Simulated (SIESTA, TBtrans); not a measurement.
# bicyclooctanedithiolate between adatoms on two Pt(111) faces, 3 x 3 cell: electron transport, part 2 of 2

Aim: how much does the transmission of bicyclooctanedithiolate between adatoms on two Pt(111) faces, 3 x 3 cell hang on the level of theory, and what does each level cost? The current runs along the third cell vector; the first and last atoms are layers of the leads.

SIESTA 5.4.2 and TBtrans 5.4.2; PBE, numerical atomic orbitals (DZP), PseudoDojo norm-conserving files converted to PSML; other levels are named step by step (the session's first sound run).

So far. Step 2 (One principal layer of the lead): SIESTA lists orbital radii in bohr. The longest on the lead's atoms, 6.39 bohr, is 3.38 Å, so two such orbitals overlap up to 6.77 Å; the nearest atoms of layers two apart are 9.31 Å apart. The projectors of the pseudopotentials let the Hamiltonian reach a little farther than the overlap. Step 3 (Self-consistent junction, 0 V, case PBE, DZP): This run is periodic; the leads' self-energies come in only at the next step.

### Step 4. T(E) at 0 V, case PBE, DZP

This step: PBE, numerical atomic orbitals (DZP), PseudoDojo norm-conserving files converted to PSML; Hamiltonian of the periodic cell between leads' self-energies (TBtrans 5.4.2).

With the Hamiltonian fixed, the transmission follows on an energy grid along the real axis; no further self-consistency is needed.

Input file TBT.fdf:

```
TS.Voltage 0 eV
TBT.HS DEV.TSHS
%block TBT.k
  4 0 0 0.0
  0 4 0 0.0
  0 0 1 0.0
%endblock TBT.k
%block TBT.Contour.line
  from -1.02 eV to 1.02 eV
  delta 0.04 eV
  method mid-rule
%endblock TBT.Contour.line
TBT.T.Bulk true
TBT.DOS.Gf true
TBT.T.Eig 3
TBT.Elecs.Eta 0.0001 eV
%include DEV.fdf
```

On the command line:

```console
$ OMP_NUM_THREADS=1 mpirun -n 4 tbtrans TBT.fdf > dzp.tbt0.out
```

What it wrote:

```text
[set-up: chosen lines alone; mixer, timer, moment and ruler lines and repeats of a warning are left out throughout]
                           *  WELCOME TO TBtrans  *
reinit: Reading from file TBT.fdf
reinit: System Label: DEV
tbt: Number of transport k-points = 10
tbt: Electronic temperature (reference)             =  300.0000 K
tbt: No applied bias
tbt:           >> Electrodes <<
tbt: >> Left
tbt:   Chemical shift                               =    0.000000 eV
tbt:   Electronic temperature                       =  300.000000 K
tbt:   Electrode self-energy imaginary Eta          =  0.1000E-03 eV
tbt: >> Right
tbt:   Chemical shift                               =    0.000000 eV
tbt:   Electronic temperature                       =  300.000000 K
tbt:   Electrode self-energy imaginary Eta          =  0.1000E-03 eV
ts:              >> TBtrans contour <<
 Left principal cell is perfect!
 Right principal cell is perfect!
Region (42): [A]-device
  [ 28 -- 69 ]
  [ 1 -- 27 ]
  [ 28 -- 39 ]
  [ 70 -- 96 ]
  [ 51 -- 69 ]
Region (3): [TRI] device region
tbt: [memory] sum of electrode and sparse: 62.526 MB
tbt: Estimated file size of DEV.TBT.nc: 3.132 MB
[...]
Currents (ensure entire Fermi function window):
Left -> Right, V [V] / I [A]:  0.00000     V /  0.00000     A
Left -> Right, V [V] / P [W]:  0.00000     V /  0.00000     W
```

Run time: 29 min. Hardware: 4 MPI ranks of Arm Neoverse V1, shared host; peak memory 0.7 GiB.

Numbers from this step:

* transmission at the Fermi level: 0.02527
* open channels of the lead: 16.23
* conductance: 0.02517 G₀

One spin. Table of transmission by energy, zero at the Fermi level:

```csv
energy (eV),transmission
-1.000,0.0361
-0.920,0.0383
-0.800,0.0889
-0.720,0.0778
-0.640,0.144
-0.600,0.140
-0.520,0.117
-0.480,0.134
-0.440,0.116
-0.320,0.0907
-0.240,0.0625
-0.160,0.0407
-0.040,0.0245
0.000,0.0253
0.040,0.0235
0.160,0.0215
0.240,0.0198
0.320,0.0125
0.440,0.00437
0.520,0.00458
0.600,0.00347
0.720,9.2e-4
0.800,6.5e-4
0.920,4.5e-4
1.000,3.8e-4
```

At the mean Fermi level; k in fractions of b1, b2. Transmission by k:

```
   k1         k2  weight        t
-0.25  -8.54e-18   0.125  0.02137
    0          0  0.0625  0.01504
  0.5   1.71e-17  0.0625  0.02522
-0.25       0.25   0.125  0.04162
    0       0.25   0.125  0.02115
 0.25       0.25   0.125  0.01865
  0.5       0.25   0.125  0.02819
-0.25        0.5   0.125  0.02814
    0        0.5  0.0625  0.02515
  0.5        0.5  0.0625  0.02076
```

One spin. Open channels of the lead against energy, zero at the Fermi level:

```
energy (eV)  open channels of the lead
     -1.000                       16.8
     -0.960                       17.6
     -0.880                       16.5
     -0.840                       15.0
     -0.800                       14.6
     -0.720                       13.9
     -0.680                       13.9
     -0.640                       13.9
     -0.560                       13.9
     -0.520                       13.9
     -0.440                       16.8
     -0.400                       15.7
     -0.360                       16.5
     -0.280                       17.6
     -0.240                       17.6
     -0.200                       17.0
     -0.120                       18.5
     -0.080                       17.3
     -0.040                       16.6
      0.000                       16.2
      0.040                       13.2
      0.080                       12.9
      0.120                       11.8
      0.200                       11.6
      0.240                       9.18
      0.280                       7.68
      0.360                       7.68
      0.400                       8.43
      0.440                       8.98
      0.520                       7.68
      0.560                       6.93
      0.640                       6.19
      0.680                       6.19
      0.720                       6.19
      0.800                       5.81
      0.840                       5.81
      0.880                       5.81
      0.960                       5.81
      1.000                       5.81
```

Table of eigenchannel transmission by energy, zero at the Fermi level:

| energy (eV) | channel 1 | channel 2 | channel 3 |
| --- | --- | --- | --- |
| -1.000 | 0.0296 | 0.00424 | 0.00221 |
| -0.920 | 0.0324 | 0.00384 | 0.00204 |
| -0.800 | 0.0722 | 0.0158 | 9.9e-4 |
| -0.720 | 0.0683 | 0.00888 | 6.1e-4 |
| -0.600 | 0.125 | 0.0148 | 1.5e-4 |
| -0.520 | 0.103 | 0.0140 | 6.4e-5 |
| -0.440 | 0.0920 | 0.0237 | 5.7e-5 |
| -0.320 | 0.0581 | 0.0325 | 2.5e-5 |
| -0.240 | 0.0402 | 0.0222 | 3.2e-5 |
| -0.160 | 0.0269 | 0.0137 | 4.1e-5 |
| -0.040 | 0.0143 | 0.0102 | 7.0e-5 |
| 0.000 | 0.0166 | 0.00858 | 7.6e-5 |
| 0.040 | 0.0161 | 0.00736 | 8.4e-5 |
| 0.160 | 0.0144 | 0.00706 | 7.4e-5 |
| 0.240 | 0.0131 | 0.00661 | 7.2e-5 |
| 0.320 | 0.00805 | 0.00440 | 5.2e-5 |
| 0.440 | 0.00312 | 0.00121 | 3.7e-5 |
| 0.520 | 0.00393 | 6.1e-4 | 3.7e-5 |
| 0.600 | 0.00313 | 3.0e-4 | 3.8e-5 |
| 0.720 | 7.7e-4 | 1.2e-4 | 3.5e-5 |
| 0.800 | 5.4e-4 | 7.7e-5 | 3.4e-5 |
| 0.920 | 3.7e-4 | 5.4e-5 | 3.1e-5 |
| 1.000 | 3.0e-4 | 5.2e-5 | 2.5e-5 |

The conductance is 0.0252 G0. The largest eigenchannels at the Fermi level pass 0.017 and 0.0086 (means over the transverse mesh). By hand: With G0 = 2e²/h = 77.48 µS, G = 0.0252 × 77.48 µS = 1.95 µS, a resistance of 513 kΩ a cell.

### Step 5. Self-consistent junction, 0 V, case basis SZP

This step: PBE, numerical atomic orbitals (SZP), PseudoDojo norm-conserving files converted to PSML; periodic run of the junction (SIESTA 5.4.2).

Changed here: basis SZP. A smaller basis is cheaper as a rule and a larger one more complete; the conductance shows what that is worth. The electrode was run again at this level first.

Input file DEV.fdf:

```
SystemLabel DEV
NumberOfAtoms 96
NumberOfSpecies 4
%block ChemicalSpeciesLabel
  1 78 Pt
  2 16 S
  3 1 H
  4 6 C
%endblock ChemicalSpeciesLabel
LatticeConstant 1.0 Ang
%block LatticeVectors
  8.421642 0.000000 0.000000
  4.210821 7.293356 0.000000
  0.000000 0.000000 29.889601
%endblock LatticeVectors
AtomicCoordinatesFormat Ang
%block AtomicCoordinatesAndAtomicSpecies
  0.000000 0.000000 1.146040 1
  1.403607 2.431119 1.146040 1
  2.807214 4.862237 1.146040 1
  2.807214 0.000000 1.146040 1
  4.210821 2.431119 1.146040 1
  5.614428 4.862237 1.146040 1
  5.614428 0.000000 1.146040 1
  7.018035 2.431119 1.146040 1
  8.421642 4.862237 1.146040 1
  1.403607 0.810373 3.438121 1
  2.807214 3.241491 3.438121 1
  4.210821 5.672610 3.438121 1
  4.210821 0.810373 3.438121 1
  5.614428 3.241491 3.438121 1
  7.018035 5.672610 3.438121 1
  7.018035 0.810373 3.438121 1
  8.421642 3.241491 3.438121 1
  9.825249 5.672610 3.438121 1
  2.807214 1.620746 5.730201 1
  4.210821 4.051864 5.730201 1
  5.614428 6.482983 5.730201 1
  5.614428 1.620746 5.730201 1
  7.018035 4.051864 5.730201 1
  8.421642 6.482983 5.730201 1
  8.421642 1.620746 5.730201 1
  9.825249 4.051864 5.730201 1
  11.228856 6.482983 5.730201 1
  4.210821 2.431119 7.793074 1
  5.555277 2.162189 9.701615 2
  3.325127 0.602811 10.877360 3
[... 60 atom lines left out ...]
  5.614428 1.620746 28.743561 1
  7.018035 4.051864 28.743561 1
  8.421642 6.482983 28.743561 1
  8.421642 1.620746 28.743561 1
  9.825249 4.051864 28.743561 1
  11.228856 6.482983 28.743561 1
%endblock AtomicCoordinatesAndAtomicSpecies
XC.Functional GGA
XC.Authors PBE
PAO.BasisSize SZP
PAO.EnergyShift 0.01 Ry
PAO.SplitNorm 0.15
Mesh.Cutoff 300 Ry
ElectronicTemperature 300 K
Spin non-polarized
MaxSCFIterations 200
SCF.MustConverge true
SCF.DM.Tolerance 0.0001
SCF.H.Tolerance 0.001 eV
SCF.Mixer.Method Pulay
SCF.Mixer.Weight 0.05
SCF.Mixer.History 10
WriteMullikenPop 1
%block kgrid.MonkhorstPack
  4 0 0 0.0
  0 4 0 0.0
  0 0 2 0.0
%endblock kgrid.MonkhorstPack
%block TS.Elecs
  Left
  Right
%endblock TS.Elecs
%block TS.Elec.Left
  HS ELEC.TSHS
  chemical-potential Left
  semi-inf-direction -A3
  electrode-position 1
  bulk false
  Eta 0.0001 eV
  Out-of-core true
  tbt.Out-of-core false
%endblock TS.Elec.Left
%block TS.Elec.Right
  HS ELEC.TSHS
  chemical-potential Right
  semi-inf-direction +A3
  electrode-position end -1
  bulk false
  Eta 0.0001 eV
  Out-of-core true
  tbt.Out-of-core false
%endblock TS.Elec.Right
%block TS.ChemPots
  Left
  Right
%endblock TS.ChemPots
%block TS.ChemPot.Left
  mu V/2
  contour.eq
    begin
      C-Left
      T-Left
    end
%endblock TS.ChemPot.Left
%block TS.Contour.C-Left
  part circle
  from -120.0 eV + V/2 to -10 kT + V/2
  points 40
  method g-legendre
%endblock TS.Contour.C-Left
%block TS.Contour.T-Left
  part tail
  from prev to inf
  points 10
  method g-fermi
%endblock TS.Contour.T-Left
%block TS.ChemPot.Right
  mu -V/2
  contour.eq
    begin
      C-Right
      T-Right
    end
%endblock TS.ChemPot.Right
%block TS.Contour.C-Right
  part circle
  from -120.0 eV - V/2 to -10 kT - V/2
  points 40
  method g-legendre
%endblock TS.Contour.C-Right
%block TS.Contour.T-Right
  part tail
  from prev to inf
  points 10
  method g-fermi
%endblock TS.Contour.T-Right
TS.Elecs.Neglect.Principal true
TS.Contours.Eq.Pole 2.5 eV
%block TS.Contours.nEq
  neq
%endblock TS.Contours.nEq
%block TS.Contour.nEq.neq
  part line
  from -|V|/2 - 5 kT to |V|/2 + 5 kT
  delta 0.02 eV
  method mid-rule
%endblock TS.Contour.nEq.neq
SaveElectrostaticPotential true
DM.UseSaveDM true
SolutionMethod diagon
TS.HS.Save true
```

On the command line:

```console
$ OMP_NUM_THREADS=1 mpirun -n 4 siesta DEV.fdf > szp.scf0.out
```

What it wrote:

```text
[...]
initatomlists: Number of atoms, orbitals, and projectors:     96  1100  2528
siesta: k-grid: Number of k-points = 23
Attempting to read DM from file... Failed...
InitMesh: MESH = 80 x 80 x 320 = 2048000
[...]
iscf     Eharris(eV)        E_KS(eV)     FreeEng(eV)     dDmax    Ef(eV) dHmax(eV)
[...]
scf:   30  -264943.746539  -264943.746541  -264944.093203  0.000032 -3.294599  0.002051
   scf:   31  -264943.746538  -264943.746540  -264944.093204  0.000028 -3.294566  0.001547
   scf:   32  -264943.746507  -264943.746524  -264944.093206  0.000051 -3.294348  0.001193
   scf:   33  -264943.746507  -264943.746516  -264944.093207  0.000030 -3.294315  0.000820
[...]
SCF Convergence by DM+H criterion
max |DM_out - DM_in|         :     0.0000302543
max |H_out - H_in|      (eV) :     0.0008197360
SCF cycle converged after 33 iterations
siesta:         Total = -264943.746516
siesta:         Fermi =      -3.294315
dhscf: Vacuum level (max, mean) =    1.894586    1.671414 eV
Job completed
```

The job ended after 23 min (4 MPI ranks; peak memory 1.6 GiB).

This step gave:

| Quantity | Value |
| --- | --- |
| free energy | -264944.0932 eV |
| Fermi energy | -3.294 eV |
| orbitals | 1100 |

The largest force on an atom between the electrode layers is 2.6 eV/Å, so this geometry lies well off its minimum at this level.

### Step 6. T(E) at 0 V, case basis SZP

This step: PBE, numerical atomic orbitals (SZP), PseudoDojo norm-conserving files converted to PSML; Hamiltonian of the periodic cell between leads' self-energies (TBtrans 5.4.2).

TBT.fdf is that of step 4.

On the command line:

```console
$ OMP_NUM_THREADS=1 mpirun -n 4 tbtrans TBT.fdf > szp.tbt0.out
```

What it wrote:

```text
[set-up: chosen lines alone; mixer, timer, moment and ruler lines and repeats of a warning are left out throughout]
                           *  WELCOME TO TBtrans  *
reinit: Reading from file TBT.fdf
reinit: System Label: DEV
tbt: Number of transport k-points = 10
tbt: Electronic temperature (reference)             =  300.0000 K
tbt: No applied bias
tbt:           >> Electrodes <<
tbt: >> Left
tbt:   Chemical shift                               =    0.000000 eV
tbt:   Electronic temperature                       =  300.000000 K
[...]
tbt:   Electronic temperature                       =  300.000000 K
tbt:   Electrode self-energy imaginary Eta          =  0.1000E-03 eV
ts:              >> TBtrans contour <<
 Left principal cell is perfect!
 Right principal cell is perfect!
Region (42): [A]-device
  [ 28 -- 69 ]
  [ 1 -- 27 ]
  [ 28 -- 39 ]
  [ 70 -- 96 ]
  [ 51 -- 69 ]
Region (3): [TRI] device region
tbt: [memory] sum of electrode and sparse: 33.579 MB
tbt: Estimated file size of DEV.TBT.nc: 2.164 MB
[...]
Currents (ensure entire Fermi function window):
Left -> Right, V [V] / I [A]:  0.00000     V /  0.00000     A
Left -> Right, V [V] / P [W]:  0.00000     V /  0.00000     W
```

Run time: 9.5 min. Hardware: 4 MPI ranks; peak memory 0.43 GiB.

This step gave:

- transmission at the Fermi level: 0.02316
- conductance: 0.02405 G₀

One spin. The transmission by energy, zero at the Fermi level:

```csv
energy (eV),transmission
-1.000,0.0264
-0.920,0.0309
-0.880,0.0314
-0.800,0.0692
-0.720,0.0594
-0.640,0.112
-0.600,0.108
-0.520,0.0865
-0.480,0.0968
-0.440,0.0845
-0.360,0.0847
-0.320,0.0750
-0.240,0.0559
-0.160,0.0388
-0.120,0.0299
-0.040,0.0241
0.000,0.0232
0.040,0.0226
0.120,0.0209
0.160,0.0196
0.240,0.0176
0.320,0.0104
0.360,0.00662
0.440,0.00286
0.520,0.00224
0.600,0.00332
0.640,0.00435
0.720,0.00123
0.800,6.7e-4
0.880,5.1e-4
0.920,4.7e-4
1.000,3.9e-4
```

The conductance is 0.0240 G0, 4.4 % under that of the case PBE, DZP. The largest eigenchannels at the Fermi level pass 0.015 and 0.0077 (means over the transverse mesh).

### Step 7. The ladder of levels

This step: transmission of one junction over levels of basis, functional and code, with cost (SIESTA post-processed).

The levels are set side by side. They share one geometry, unless a row names other leads, so they differ by the settings that each row names.

Times from shared hosts. Ladder, by row:

```
    level  program  T at E_F, sum over listed spins  conductance (G0)  r.m.s. of T(E) from the first row  core-minutes, all zero-bias steps
 PBE, DZP  TBtrans                          0.02527           0.02517                                  0                              363.2
basis SZP  TBtrans                          0.02316           0.02405                            0.01386                              135.2
```

1e-10 stands for smaller values and for energies where a level's lead has no channel. The transmission by energy, zero at the Fermi level:

```
energy (eV)  PBE, DZP  basis SZP
     -1.000    0.0361     0.0264
     -0.960    0.0382     0.0305
     -0.880    0.0433     0.0314
     -0.840    0.0527     0.0408
     -0.800    0.0889     0.0692
     -0.720    0.0778     0.0594
     -0.680     0.107     0.0839
     -0.640     0.144      0.112
     -0.560     0.132     0.0996
     -0.520     0.117     0.0865
     -0.480     0.134     0.0968
     -0.440     0.116     0.0845
     -0.400     0.102     0.0806
     -0.360     0.109     0.0847
     -0.280    0.0747     0.0640
     -0.240    0.0625     0.0559
     -0.200    0.0531     0.0491
     -0.120    0.0314     0.0299
     -0.080    0.0312     0.0318
     -0.040    0.0245     0.0241
      0.000    0.0253     0.0232
      0.040    0.0235     0.0226
      0.080    0.0243     0.0236
      0.120    0.0227     0.0209
      0.200    0.0186     0.0168
      0.240    0.0198     0.0176
      0.280    0.0181     0.0151
      0.360   0.00805    0.00662
      0.400   0.00583    0.00468
      0.440   0.00437    0.00286
      0.520   0.00458    0.00224
      0.560   0.00667    0.00240
      0.640   0.00167    0.00435
      0.680   0.00116    0.00242
      0.720    9.2e-4    0.00123
      0.800    6.5e-4     6.7e-4
      0.840    5.7e-4     5.8e-4
      0.880    5.1e-4     5.1e-4
      0.960    4.1e-4     4.3e-4
      1.000    3.8e-4     3.9e-4
```

### Step 8. Outcome

```json
{"conductance, PBE, DZP": "0.0252 G₀", "conductance, basis SZP": "0.0240 G₀"}
```

**Reading.** The conductance is 0.0252 G0 by PBE, DZP and spans 0.0240 (basis SZP) to 0.0252 G0 (PBE, DZP) over the 2 levels of the ladder counted here; side tests aren't counted. So the choice hardly matters here. Among rungs that give a conductance the cost spans 135 to 363 core-minutes on shared hosts, where costs within about 30 % count as alike and the number of cycles enters too; among the ladder's rungs the cheapest within 10 % of the conductance by PBE, DZP is basis SZP, a match at the Fermi level that need not hold over the whole curve. The geometry stands as built, unrelaxed; at zero bias the first case bears forces up to 1.7 eV/Å on atoms away from the electrode layers. Semilocal functionals misplace molecular levels, as a rule towards the Fermi level. The lower face lies in the electrode layer itself, so the junction's own Hamiltonian is kept there and the leads enter by their self-energies alone. In the case basis SZP T(E) doesn't run one way near the Fermi level; it lies from 0.023 to 0.032 within 0.08 eV. The transverse mesh and the energy step were not refined, so the conductance is not shown to be converged. Spin-orbit coupling is left out. Of the session's 7 records, 1 is not shown: repeated electrode runs and relaxations, cycles of the same form as earlier ones, some side tests of settings, or summaries that rest on unsound runs.

[Logs are printed without paths, hosts, clocks, repeated set-up lines and the standing remarks that a program may print on its own settings, such as how far it seeks lower states.]

[Hosts, paths, dates, database ids (printed as entryN), source tags and the programs' standing remarks are cut or masked in the printed files.]

[The hand estimate by Mott's formula is printed only where it lies within 25 % of the full integral.]
